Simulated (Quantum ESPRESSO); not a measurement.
# Band extrema and thermoelectric coefficients of GaAs, part 4 of 7

Wanted: the gap, valleys, effective masses and constant-relaxation-time transport of GaAs.

Quantum ESPRESSO 7.5; DFT PBEsol, scalar-relativistic, plane waves, GBRV ultrasoft pseudopotentials.

So far, gap on the ground-state mesh (eV): step 2 (a first look on a coarse mesh) 0.450; step 3 (relaxing the structure) 0.442. The relaxed cell has a = 5.656 Å (conventional setting).

**5. Band mesh and path**

A mesh of 18×18×18 points at fixed density shows where the extrema lie and feeds the interpolation.

Contents of nscf.in:

```
&control
  verbosity = 'high'
   calculation = 'nscf'
   prefix = 'x'
   outdir = './tmp'
   pseudo_dir = './pseudo'
/
&system
  nbnd = 20
   ibrav = 0
   nat = 2
   ntyp = 2
   ecutwfc = 45.0
   ecutrho = 270.0
   occupations = 'fixed'
/
&electrons
  diago_full_acc = .true.
  diago_thr_init = 1.0d-9
   conv_thr = 1.0d-12
   mixing_beta = 0.7
   electron_maxstep = 100
/
ATOMIC_SPECIES
 As     74.9216  As.upf
 Ga     69.7230  Ga.upf
CELL_PARAMETERS angstrom
     0.000000000    2.827986475    2.827986475
     2.827986475    0.000000000    2.827986475
     2.827986475    2.827986475    0.000000000
ATOMIC_POSITIONS crystal
 As     0.000000000   0.000000000   0.000000000
 Ga     0.250000000   0.250000000   0.250000000
K_POINTS automatic
 18 18 18 0 0 0
```

On the command line:

```
$ OMP_NUM_THREADS=1 mpirun -n 4 pw.x -nk 4 -in nscf.in > nscf.out
```

The log of the run:

```text
[banner, memory and clock lines left out]
Program PWSCF v.7.5

     Atomic positions and unit cell read from directory:
     ./tmp/x.save/

     Message from routine setup:
     using ibrav=0 with symmetry is DISCOURAGED, use correct ibrav instead

     G-vector sticks info

     bravais-lattice index     =            0
     lattice parameter (alat)  =       7.5577  a.u.
     unit-cell volume          =     305.2520 (a.u.)^3
     number of atoms/cell      =            2
     number of atomic types    =            2
     number of electrons       =        24.00
     number of Kohn-Sham states=           20
     kinetic-energy cutoff     =      45.0000  Ry
     charge density cutoff     =     270.0000  Ry
     Exchange-correlation= SLA  PW   PSX  PSC
                           (   1   4  10   8   0   0   0)

     celldm(1)=   7.557727  celldm(2)=   0.000000  celldm(3)=   0.000000
     celldm(4)=   0.000000  celldm(5)=   0.000000  celldm(6)=   0.000000

     crystal axes: (cart. coord. in units of alat)
               a(1) = (   0.000000   0.707107   0.707107 )
               a(2) = (   0.707107   0.000000   0.707107 )
               a(3) = (   0.707107   0.707107   0.000000 )

     reciprocal axes: (cart. coord. in units 2 pi/alat)
               b(1) = ( -0.707107  0.707107  0.707107 )
               b(2) = (  0.707107 -0.707107  0.707107 )
               b(3) = (  0.707107  0.707107 -0.707107 )

     PseudoPot. # 1 for As read from file:
     ./pseudo/As.upf
     Pseudo is Ultrasoft + core correction, Zval =  5.0
     Using radial grid of  875 points,  6 beta functions with:
                l(1) =   0
                l(2) =   0
                l(3) =   1
                l(4) =   1
                l(5) =   2
                l(6) =   2
     Q(r) pseudized with  8 coefficients,  rinner =    1.300   1.300   1.300
                                                       1.300   1.300

     PseudoPot. # 2 for Ga read from file:
     ./pseudo/Ga.upf
     Pseudo is Ultrasoft + core correction, Zval = 19.0
     Using radial grid of  871 points,  6 beta functions with:
                l(1) =   0
                l(2) =   0
                l(3) =   1
                l(4) =   1
                l(5) =   2
                l(6) =   2
     Q(r) pseudized with  8 coefficients,  rinner =    1.250   1.250   1.250
                                                       1.250   1.250

     atomic species   valence    mass     pseudopotential
     As                5.00    74.92160     As( 1.00)
     Ga               19.00    69.72300     Ga( 1.00)

     24 Sym. Ops. (no inversion) found

   Cartesian axes

     site n.     atom                  positions (alat units)
         1        As     tau(   1) = (   0.0000000   0.0000000   0.0000000  )
         2        Ga     tau(   2) = (   0.3535534   0.3535534   0.3535534  )

   Crystallographic axes

     site n.     atom                  positions (cryst. coord.)
         1        As     tau(   1) = (  0.0000000  0.0000000  0.0000000  )
         2        Ga     tau(   2) = (  0.2500000  0.2500000  0.2500000  )

     number of k points=   195
                       cart. coord. in units 2pi/alat
        k(    1) = (   0.0000000   0.0000000   0.0000000), wk =   0.0003429
        k(    2) = (   0.0392837   0.0392837  -0.0392837), wk =   0.0027435
        k(    3) = (   0.0785674   0.0785674  -0.0785674), wk =   0.0027435
        k(    4) = (   0.1178511   0.1178511  -0.1178511), wk =   0.0027435
        k(    5) = (   0.1571348   0.1571348  -0.1571348), wk =   0.0027435
        k(    6) = (   0.1964186   0.1964186  -0.1964186), wk =   0.0027435
        [...]

                       cryst. coord.
        k(    1) = (   0.0000000   0.0000000   0.0000000), wk =   0.0003429
        k(    2) = (  -0.0000000  -0.0000000   0.0555556), wk =   0.0027435
        k(    3) = (  -0.0000000  -0.0000000   0.1111111), wk =   0.0027435
        k(    4) = (   0.0000000   0.0000000   0.1666667), wk =   0.0027435
        k(    5) = (  -0.0000000  -0.0000000   0.2222222), wk =   0.0027435
        k(    6) = (  -0.0000000  -0.0000000   0.2777778), wk =   0.0027435
        [...]

     Dense  grid:    22995 G-vectors     FFT dimensions: (  40,  40,  40)

     Smooth grid:    12387 G-vectors     FFT dimensions: (  36,  36,  36)

     Dynamical RAM for                 wfc:       0.47 MB

     Dynamical RAM for     wfc (w. buffer):       0.47 MB

     Dynamical RAM for           str. fact:       0.70 MB

     Dynamical RAM for           local pot:       0.00 MB

     Dynamical RAM for          nlocal pot:       0.85 MB

     Dynamical RAM for                qrad:       2.64 MB

     Dynamical RAM for          rho,v,vnew:       2.52 MB

     Dynamical RAM for           G-vectors:       1.41 MB

     Dynamical RAM for          h,s,v(r/c):       0.07 MB

     Dynamical RAM for          <psi|beta>:       0.01 MB

     Dynamical RAM for                 psi:       0.95 MB

     Dynamical RAM for                hpsi:       0.95 MB

     Dynamical RAM for                spsi:       0.95 MB

     Dynamical RAM for      wfcinit/wfcrot:       0.96 MB

     Dynamical RAM for           addusdens:      16.66 MB

     The potential is recalculated from file :
     ./tmp/x.save/charge-density

     Starting wfcs are   16 randomized atomic wfcs +    4 random wfcs

     Band Structure Calculation
     Davidson diagonalization with overlap

     Computing kpt #:     1  of    49 on this pool

     Computing kpt #:     2  of    49 on this pool

     Computing kpt #:     3  of    49 on this pool

     Computing kpt #:     4  of    49 on this pool

     Computing kpt #:     5  of    49 on this pool

     Computing kpt #:     6  of    49 on this pool

     Computing kpt #:     7  of    49 on this pool

     Computing kpt #:     8  of    49 on this pool

     Computing kpt #:     9  of    49 on this pool

     Computing kpt #:    10  of    49 on this pool

     Computing kpt #:    11  of    49 on this pool

     Computing kpt #:    12  of    49 on this pool

     Computing kpt #:    13  of    49 on this pool

     Computing kpt #:    14  of    49 on this pool

     Computing kpt #:    15  of    49 on this pool

     Computing kpt #:    16  of    49 on this pool

[...]
Computing kpt #:    42  of    49 on this pool

     Computing kpt #:    43  of    49 on this pool

     Computing kpt #:    44  of    49 on this pool

     Computing kpt #:    45  of    49 on this pool

     Computing kpt #:    46  of    49 on this pool

     Computing kpt #:    47  of    49 on this pool

     Computing kpt #:    48  of    49 on this pool

     Computing kpt #:    49  of    49 on this pool

     ethr =  1.00E-09,  avg # of iterations = 36.9

     End of band structure calculation

          k = 0.0000 0.0000 0.0000 (  1471 PWs)   bands (ev):

   -86.9822 -86.9822 -86.9822  -7.5956  -7.5956  -7.5956  -7.5151  -7.5151
    -5.6088   7.1401   7.1401   7.1401   7.5820  10.8404  10.8404  10.8404
    14.5729  17.2726  17.2726  18.6231

          k = 0.0393 0.0393-0.0393 (  1516 PWs)   bands (ev):

   -86.9831 -86.9826 -86.9826  -7.5986  -7.5949  -7.5949  -7.5152  -7.5152
    -5.5720   6.3901   7.0873   7.0873   8.1733  10.8890  10.9192  10.9192
    14.7978  16.9555  16.9555  18.4038

          k = 0.0786 0.0786-0.0786 (  1528 PWs)   bands (ev):

   -86.9832 -86.9828 -86.9828  -7.6070  -7.5927  -7.5927  -7.5153  -7.5153
    -5.4631   5.4015   6.9468   6.9468   8.6255  11.1267  11.1267  11.1578
    15.3710  16.4793  16.4793  17.9989

          k = 0.1179 0.1179-0.1179 (  1537 PWs)   bands (ev):

   -86.9833 -86.9829 -86.9829  -7.6192  -7.5896  -7.5896  -7.5153  -7.5153
    -5.2864   4.4016   6.7574   6.7574   8.7158  11.3906  11.3906  11.7578
    15.9603  16.1478  16.1478  17.8550

     [... levels at further points cut ...]
          k =-0.7071 0.3143-0.0000 (  1568 PWs)   bands (ev):

   -86.9836 -86.9835 -86.9833  -7.6972  -7.5636  -7.5502  -7.5269  -7.5102
    -3.0336   0.4781   3.5971   3.7808  11.4084  11.4975  12.8863  13.3499
    18.1556  19.3843  20.3980  20.8635

     highest occupied, lowest unoccupied level (ev):     7.1401    7.5820

     XML data file, pseudopotentials, collected wavefunctions
```

Run time: 27 s. Hardware: 4 MPI ranks of Arm Neoverse V1, shared host; peak memory 0.08 GiB; 1.8 min of CPU time.

This step gave:

| Property | Result |
| --- | --- |
| gap on the band mesh | 0.4419 eV |

**6. Bands along a path**

Eigenvalues along a path through the zone show the dispersion between the points of the mesh.

A path through the symmetry points, for the eye.

bands.in, as its differences from nscf.in of step 5:

```diff
@@ -2,3 +2,3 @@
   verbosity = 'high'
-   calculation = 'nscf'
+   calculation = 'bands'
    prefix = 'x'
@@ -33,3 +33,12 @@
  Ga     0.250000000   0.250000000   0.250000000
-K_POINTS automatic
- 18 18 18 0 0 0
+K_POINTS crystal
+ 50
+   0.000000000  0.000000000  0.000000000 1
+  -0.062500000 -0.062500000  0.000000000 1
+  -0.125000000 -0.125000000  0.000000000 1
+  -0.187500000 -0.187500000  0.000000000 1
+  -0.250000000 -0.250000000  0.000000000 1
+  -0.312500000 -0.312500000  0.000000000 1
+  -0.375000000 -0.375000000  0.000000000 1
+  -0.437500000 -0.437500000  0.000000000 1
+      [... 42 more points cut here ...]
```

On the command line:

```
$ OMP_NUM_THREADS=1 mpirun -n 4 pw.x -nk 4 -in bands.in > bands.out
```

The log of the run:

```text
[banner, memory and clock lines left out]
Program PWSCF v.7.5

     Atomic positions and unit cell read from directory:
     ./tmp/x.save/

     Message from routine setup:
     using ibrav=0 with symmetry is DISCOURAGED, use correct ibrav instead

     G-vector sticks info

     bravais-lattice index     =            0
     lattice parameter (alat)  =       7.5577  a.u.
     unit-cell volume          =     305.2520 (a.u.)^3
     number of atoms/cell      =            2
     number of atomic types    =            2
     number of electrons       =        24.00
     number of Kohn-Sham states=           20
     kinetic-energy cutoff     =      45.0000  Ry
     charge density cutoff     =     270.0000  Ry
     Exchange-correlation= SLA  PW   PSX  PSC
                           (   1   4  10   8   0   0   0)

     celldm(1)=   7.557727  celldm(2)=   0.000000  celldm(3)=   0.000000
     celldm(4)=   0.000000  celldm(5)=   0.000000  celldm(6)=   0.000000

     crystal axes: (cart. coord. in units of alat)
               a(1) = (   0.000000   0.707107   0.707107 )
               a(2) = (   0.707107   0.000000   0.707107 )
               a(3) = (   0.707107   0.707107   0.000000 )

     reciprocal axes: (cart. coord. in units 2 pi/alat)
               b(1) = ( -0.707107  0.707107  0.707107 )
               b(2) = (  0.707107 -0.707107  0.707107 )
               b(3) = (  0.707107  0.707107 -0.707107 )

     PseudoPot. # 1 for As read from file:
     ./pseudo/As.upf
     Pseudo is Ultrasoft + core correction, Zval =  5.0
     Using radial grid of  875 points,  6 beta functions with:
                l(1) =   0
                l(2) =   0
                l(3) =   1
                l(4) =   1
                l(5) =   2
                l(6) =   2
     Q(r) pseudized with  8 coefficients,  rinner =    1.300   1.300   1.300
                                                       1.300   1.300

     PseudoPot. # 2 for Ga read from file:
     ./pseudo/Ga.upf
     Pseudo is Ultrasoft + core correction, Zval = 19.0
     Using radial grid of  871 points,  6 beta functions with:
                l(1) =   0
                l(2) =   0
                l(3) =   1
                l(4) =   1
                l(5) =   2
                l(6) =   2
     Q(r) pseudized with  8 coefficients,  rinner =    1.250   1.250   1.250
                                                       1.250   1.250

     atomic species   valence    mass     pseudopotential
     As                5.00    74.92160     As( 1.00)
     Ga               19.00    69.72300     Ga( 1.00)

     24 Sym. Ops. (no inversion) found

   Cartesian axes

     site n.     atom                  positions (alat units)
         1        As     tau(   1) = (   0.0000000   0.0000000   0.0000000  )
         2        Ga     tau(   2) = (   0.3535534   0.3535534   0.3535534  )

   Crystallographic axes

     site n.     atom                  positions (cryst. coord.)
         1        As     tau(   1) = (  0.0000000  0.0000000  0.0000000  )
         2        Ga     tau(   2) = (  0.2500000  0.2500000  0.2500000  )

     number of k points=    50
                       cart. coord. in units 2pi/alat
        k(    1) = (   0.0000000   0.0000000   0.0000000), wk =   0.0400000
        k(    2) = (   0.0000000   0.0000000  -0.0883883), wk =   0.0400000
        k(    3) = (   0.0000000   0.0000000  -0.1767767), wk =   0.0400000
        k(    4) = (  -0.0000000   0.0000000  -0.2651650), wk =   0.0400000
        k(    5) = (   0.0000000   0.0000000  -0.3535534), wk =   0.0400000
        k(    6) = (   0.0000000  -0.0000000  -0.4419417), wk =   0.0400000
        [...]

                       cryst. coord.
        k(    1) = (   0.0000000   0.0000000   0.0000000), wk =   0.0400000
        k(    2) = (  -0.0625000  -0.0625000   0.0000000), wk =   0.0400000
        k(    3) = (  -0.1250000  -0.1250000   0.0000000), wk =   0.0400000
        k(    4) = (  -0.1875000  -0.1875000   0.0000000), wk =   0.0400000
        k(    5) = (  -0.2500000  -0.2500000   0.0000000), wk =   0.0400000
        k(    6) = (  -0.3125000  -0.3125000   0.0000000), wk =   0.0400000
        [...]

     Dense  grid:    22995 G-vectors     FFT dimensions: (  40,  40,  40)

     Smooth grid:    12387 G-vectors     FFT dimensions: (  36,  36,  36)

     Dynamical RAM for                 wfc:       0.47 MB

     Dynamical RAM for     wfc (w. buffer):       0.47 MB

     Dynamical RAM for           str. fact:       0.70 MB

     Dynamical RAM for           local pot:       0.00 MB

     Dynamical RAM for          nlocal pot:       0.85 MB

     Dynamical RAM for                qrad:       2.64 MB

     Dynamical RAM for          rho,v,vnew:       2.52 MB

     Dynamical RAM for           G-vectors:       1.41 MB

     Dynamical RAM for          h,s,v(r/c):       0.07 MB

     Dynamical RAM for          <psi|beta>:       0.01 MB

     Dynamical RAM for                 psi:       0.95 MB

     Dynamical RAM for                hpsi:       0.95 MB

     Dynamical RAM for                spsi:       0.95 MB

     Dynamical RAM for      wfcinit/wfcrot:       0.96 MB

     Dynamical RAM for           addusdens:      16.66 MB

     The potential is recalculated from file :
     ./tmp/x.save/charge-density

     Starting wfcs are   16 randomized atomic wfcs +    4 random wfcs

     Band Structure Calculation
     Davidson diagonalization with overlap

     Computing kpt #:     1  of    13 on this pool

     Computing kpt #:     2  of    13 on this pool

     Computing kpt #:     3  of    13 on this pool

     Computing kpt #:     4  of    13 on this pool

     Computing kpt #:     5  of    13 on this pool

     Computing kpt #:     6  of    13 on this pool

     Computing kpt #:     7  of    13 on this pool

     Computing kpt #:     8  of    13 on this pool

     Computing kpt #:     9  of    13 on this pool

     Computing kpt #:    10  of    13 on this pool

     Computing kpt #:    11  of    13 on this pool

     Computing kpt #:    12  of    13 on this pool

     Computing kpt #:    13  of    13 on this pool

     ethr =  1.00E-09,  avg # of iterations = 39.8

     End of band structure calculation

          k = 0.0000 0.0000 0.0000 (  1471 PWs)   bands (ev):

   -86.9822 -86.9822 -86.9822  -7.5956  -7.5956  -7.5956  -7.5151  -7.5151
    -5.6088   7.1401   7.1401   7.1401   7.5820  10.8404  10.8404  10.8404
    14.5729  17.2726  17.2726  18.6231

          k = 0.0000 0.0000-0.0884 (  1519 PWs)   bands (ev):

   -86.9832 -86.9826 -86.9826  -7.6017  -7.5938  -7.5938  -7.5158  -7.5146
    -5.5468   6.2147   6.9406   6.9406   8.4952  10.6150  11.1162  11.1162
    14.9397  16.3590  17.3370  18.7578

          k = 0.0000 0.0000-0.1768 (  1531 PWs)   bands (ev):

   -86.9832 -86.9829 -86.9829  -7.6176  -7.5886  -7.5886  -7.5181  -7.5132
    -5.3640   5.1211   6.4770   6.4770   9.4599  10.1660  11.8066  11.8066
    15.0930  15.9123  17.5300  19.1634

          k =-0.0000 0.0000-0.2652 (  1535 PWs)   bands (ev):

   -86.9832 -86.9829 -86.9829  -7.6389  -7.5807  -7.5807  -7.5220  -7.5110
    -5.0691   4.0534   5.9418   5.9418   9.4769  10.3184  12.7138  12.7138
    14.3596  17.1128  17.8510  19.8425

     [... levels at further points cut ...]
          k = 0.0000 0.0000-0.7071 (  1588 PWs)   bands (ev):

   -86.9838 -86.9837 -86.9837  -7.7098  -7.5455  -7.5455  -7.5415  -7.5017
    -3.0913   0.2960   4.4502   4.4502   8.4920   8.7120  17.2922  17.2922
    18.0071  20.3871  20.5171  20.5171

     XML data file, pseudopotentials, collected wavefunctions
```

Elapsed: 8.1 s, on 4 MPI ranks; peak memory 0.09 GiB.

The electronic bands at the labelled points (eV, zero at the Fermi or highest occupied level of the dense run; v1 is the highest filled band, c1 the lowest empty one):

```
    point     v3     v2     v1    c1    c2     c3     c4
        Γ   0.00   0.00   0.00  0.44  3.70   3.70   3.70
  halfway  -4.11  -1.70  -1.70  1.90  3.20   6.59   6.59
        X  -6.84  -2.69  -2.69  1.35  1.57  10.15  10.15
  halfway  -6.79  -3.23  -2.58  1.55  2.49   9.16   9.40
        U  -6.66  -3.90  -2.27  1.87  4.57   7.90   8.04
jump to K  -6.66  -3.90  -2.27  1.87  4.57   7.90   8.04
  halfway  -4.58  -2.47  -0.68  2.65  4.68   4.78   5.57
        Γ   0.00   0.00   0.00  0.44  3.70   3.70   3.70
  halfway  -4.17  -0.68  -0.68  1.38  4.57   4.57   5.88
        L  -6.67  -1.14  -1.14  0.93  4.59   4.59   7.61
  halfway  -6.51  -3.26  -1.95  2.98  4.08   6.31   7.63
        W  -6.66  -3.57  -3.38  4.59  4.63   5.36   5.95
  halfway  -6.76  -3.17  -3.07  2.46  2.69   8.10   8.30
        X  -6.84  -2.69  -2.69  1.35  1.57  10.15  10.15
```

The electronic bands as a text plot (rows in eV, shown from -6.8 to 3.7 only):

```
    3.5 |++                          +++               +    +
    3.0 |  +++++        +                             +
    2.6 |       ++     +    +++++                    +       +
    2.2 |  +++    +        +     ++++                         +
    1.7 |     ++++ ++++++++              +++        +          ++
    1.3 | +       +++++              +  +   +++   ++            +
    0.8 |                                      +++
    0.4 |+                            ++
    0.0 |**                        ********
   -0.5 |  **                   ***        **
   -0.9 | *                   **   ***  *    ****
   -1.4 |    *              **                   ****
   -1.8 |     **           *     **      **          **
   -2.2 |  **   ***      **        **               *  *
   -2.7 |          ******       *                    *  *      **
   -3.1 |    *         *      **           *          *  *  ***
   -3.5 |               *   **   **                    ******
   -4.0 |     **         ***                *
   -4.4 |                       *
   -4.9 |       **
   -5.3 |                     **             **
   -5.7 |         *                            *
   -6.2 |                   **
   -6.6 |          *********                    *****************
         Γ           X  U|K            Γ         L        W     X
```

On this path the gap is direct, 0.44 eV, with the valence top at Γ and the conduction bottom at Γ.

[end of part 4 of 7]

[Launcher and loader lines and one remark on files are left out of these logs.]

[Logs are printed without paths, hosts, clocks, repeated set-up lines and the standing remarks that a program may print on its own settings, such as how far it seeks lower states.]

[Hosts, paths, dates, database ids (printed as entryN), source tags and the programs' standing remarks are cut or masked in the printed files.]
